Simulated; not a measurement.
# Li5Y (built on the sites of a database entry of LaCu5): phonon inputs changed

Aim: a phonon run on Li5Y (built on the sites of a database entry of LaCu5) at the usual settings, then tests of other inputs against it.

Calculated with an electronic-structure code; DFT r2SCAN, scalar-relativistic, plane waves, PAW.

Report form: the programs' logs are mostly left out.

The structure was built from a prototype and need not be the compound's stable phase.

## Step 1: The starting structure

It takes space group P6/mmm (No. 191, hexagonal). Conventional cell: a = 5.847 Å, b = 5.847 Å, c = 4.515 Å, α = 90.00°, β = 90.00°, γ = 120.00°. Y has 18 Li at 3.38 to 3.69 Å nearest. Nearest to Li lie 8 Li at 2.82 to 2.92 Å and 4 Y at 3.69 Å. Li has 9 Li at 2.82 to 3.38 Å and 3 Y at 3.38 Å nearest. Farther neighbours are not listed.

## Step 2: Linear response at the zone centre

The cell comes from relaxations at this level that are not shown. The zone centre is the only wavevector solved here; it holds the modes that light can see, as far as symmetry allows. No field response is asked, since the mesh shows no gap.

The input, input.yaml:

```yaml
crystal:
  lattice:
    - [5.846637875, 0.0, 0.0]
    - [-2.9233189375, 5.0633369265, 0.0]
    - [0.0, 0.0, 4.5153555569]
  atoms:
    - { symbol: "Y", position: [0.0, 0.0, 0.0] }
    - { symbol: Li, position: [0.0, 0.5, 0.5] }
    - { symbol: Li, position: [0.3333333333, 0.6666666667, 0.0] }
    - { symbol: Li, position: [0.6666666667, 0.3333333333, 0.0] }
    - { symbol: Li, position: [0.5, 0.0, 0.5] }
    - { symbol: Li, position: [0.5, 0.5, 0.5] }
kpoints:
  mp_grid: { grid: [10, 10, 8] }
hamiltonian:
  xc: r2scan
scf:
  occupations: { method: methfessel_paxton, width: 0.2 }
output:
  eigenvalues: true
phonons:
  method: dfpt
```

On the command line:

```bash
$ dft run input.yaml --threads 8 --pin off --max-ram 14336MiB --backend cpu --events-out ev --progress --plain --runs-dir out
```

It took 7.8 min on 8 threads of AMD EPYC 7R43, shared host; peak memory 7.4 GiB.

This step gave:

```
volume per atom                                         : 22.28 Å³
gap on the k-mesh                                       : 0 eV
sum-rule residual before enforcement                    : 4.46e-4 eV/Å²
point group                                             : 6/mmm
highest optical mode at the zone centre (no LO-TO term) : 420.4 cm⁻¹
lowest optical zone-centre mode                         : 31.16 cm⁻¹
```

Patterns of degenerate modes are one choice out of their space. Modes at Γ, with each element's share of the kinetic energy:

| mode | frequency (cm⁻¹) | symmetry | Y % | Li % |
| --- | --- | --- | --- | --- |
| 1 | 0.0 | acoustic | 72 | 28 |
| 2 | 0.0 | acoustic | 72 | 28 |
| 3 | 0.0 | acoustic | 72 | 28 |
| 4 | 31.2 | B1u | 0 | 100 |
| 5 | 89.9 | A2u | 28 | 72 |
| 6 | 142.1 | E1u | 22 | 78 |
| 7 | 142.1 | E1u | 22 | 78 |
| 8 | 223.0 | E1u | 4 | 96 |
| 9 | 223.0 | E1u | 4 | 96 |
| 10 | 268.8 | E2g | 0 | 100 |
| 11 | 268.8 | E2g | 0 | 100 |
| 12 | 293.3 | E2u | 0 | 100 |
| 13 | 293.3 | E2u | 0 | 100 |
| 14 | 313.2 | E1u | 2 | 98 |
| 15 | 313.2 | E1u | 2 | 98 |
| 16 | 341.4 | B1g | 0 | 100 |
| 17 | 408.3 | B2u | 0 | 100 |
| 18 | 420.4 | A2u | 0 | 100 |

Displacements in mode 4 (31.2 cm⁻¹), the largest set to 1:
```
Y1   0.00  0.00  0.00
Li2 -0.50  0.87  0.00
Li3  0.00  0.00  0.00
Li4  0.00  0.00  0.00
Li5  1.00  0.00  0.00
Li6 -0.50 -0.87  0.00
```

Displacements in mode 9 (223.0 cm⁻¹), the largest set to 1:
```
Y1   0.00 -0.10  0.00
Li2  0.56 -0.57  0.00
Li3 -0.02  1.00  0.00
Li4 -0.02  1.00  0.00
Li5  0.02  0.42  0.00
Li6 -0.56 -0.54  0.00
```

Before it was imposed, the acoustic sum rule was missed by 4.5e-4 eV/Å². Small misses are needed for a sound result but don't prove that mesh and cutoff are converged. The lowest optical mode is real, 31.2 cm⁻¹.

## Step 3: Test: the unrelaxed cell

The change under test: the unrelaxed cell. Away from rest the second derivatives are not those of a minimum. Against the base run the input also has a 2×2×2 q mesh and a cap on SCF iterations.

The input, input.yaml:

```yaml
crystal:
  lattice:
    - [4.91326, 0.0, 0.0]
    - [-2.45663, 4.25501, 0.0]
    - [0.0, 0.0, 3.90264]
  atoms:
    - { symbol: "Y", position: [0.0, 0.0, 0.0] }
    - { symbol: Li, position: [0.0, 0.5, 0.5] }
    - { symbol: Li, position: [0.33333333, 0.66666667, 0.0] }
    - { symbol: Li, position: [0.66666667, 0.33333333, 0.0] }
    - { symbol: Li, position: [0.5, 0.0, 0.5] }
    - { symbol: Li, position: [0.5, 0.5, 0.5] }
kpoints:
  mp_grid: { grid: [10, 10, 8] }
hamiltonian:
  xc: r2scan
scf:
  occupations: { method: methfessel_paxton, width: 0.2 }
  max_iter: 50
output:
  eigenvalues: true
phonons:
  method: dfpt
  qmesh: [2, 2, 2]
  temperatures: { t_max: 1000, t_step: 50 }
  qpath:
    path:
      - [[0.0, 0.0, 0.0], [0.5, 0.0, 0.0], [0.33333333, 0.33333333, 0.0], [0.0, 0.0, 0.0], [0.0, 0.0, 0.5], [0.5, 0.0, 0.5], [0.33333333, 0.33333333, 0.5], [0.0, 0.0, 0.5]]
      - [[0.5, 0.0, 0.5], [0.5, 0.0, 0.0]]
      - [[0.33333333, 0.33333333, 0.5], [0.33333333, 0.33333333, 0.0]]
    npoints: 10
```

It took 5.9 min on 8 threads; peak memory 4.4 GiB.

The run was cut off at the time limit after its SCF cycle had converged; no result of it is taken.

The fault put into the input: phonons at the unrelaxed input cell.

## Step 4: Test: listed wavevectors

The change under test: listed wavevectors. Wavevectors can be solved one by one, with no interpolation.

The input, input.yaml:

```yaml
crystal:
  lattice:
    - [5.846637875, 0.0, 0.0]
    - [-2.9233189375, 5.0633369265, 0.0]
    - [0.0, 0.0, 4.5153555569]
  atoms:
    - { symbol: "Y", position: [0.0, 0.0, 0.0] }
    - { symbol: Li, position: [0.0, 0.5, 0.5] }
    - { symbol: Li, position: [0.3333333333, 0.6666666667, 0.0] }
    - { symbol: Li, position: [0.6666666667, 0.3333333333, 0.0] }
    - { symbol: Li, position: [0.5, 0.0, 0.5] }
    - { symbol: Li, position: [0.5, 0.5, 0.5] }
kpoints:
  mp_grid: { grid: [10, 10, 8] }
hamiltonian:
  xc: r2scan
scf:
  occupations: { method: methfessel_paxton, width: 0.2 }
output:
  eigenvalues: true
phonons:
  method: dfpt
  qpoints: [[0.5, 0, 0], [0.5, 0.5, 0], [0.25, 0, 0]]
```

The job ended after 16 s (8 threads; peak memory 4.4 GiB).

The run ended with an error after its SCF cycle had converged; no result of it is taken.

The program's message: “the 10x10x8 k mesh cannot serve 1 of the 3 requested q, among them q = (0.25, 0, 0) of phonons.qpoints (the mesh's divisions times q: (2.5, 0, 0)), which it misses, and this state has partly filled ba …”

## Step 5: Outcome

```
highest optical mode at the zone centre (no LO-TO term), base : 420 cm⁻¹
lowest optical zone-centre mode, base                         : 31.2 cm⁻¹
```

In words: With the unrelaxed cell the run was stopped at its time limit after 352 s, which says nothing on the setting. With listed wavevectors the run ended with an error. With no gap, or one that is small against the smearing, the frequencies hang on the k mesh and the smearing, most of all near Kohn anomalies. The starting cell was built on a prototype and not taken from a measurement, so the phase need not exist. These are harmonic frequencies at zero temperature: anharmonic shifts, linewidths and thermal expansion are left out.

[Logs are printed without paths, hosts, clocks, repeated set-up lines and the standing remarks that a program may print on its own settings, such as how far it seeks lower states.]

[Hosts, paths, dates, database ids (printed as entryN), source tags and the programs' standing remarks are cut or masked in the printed files.]
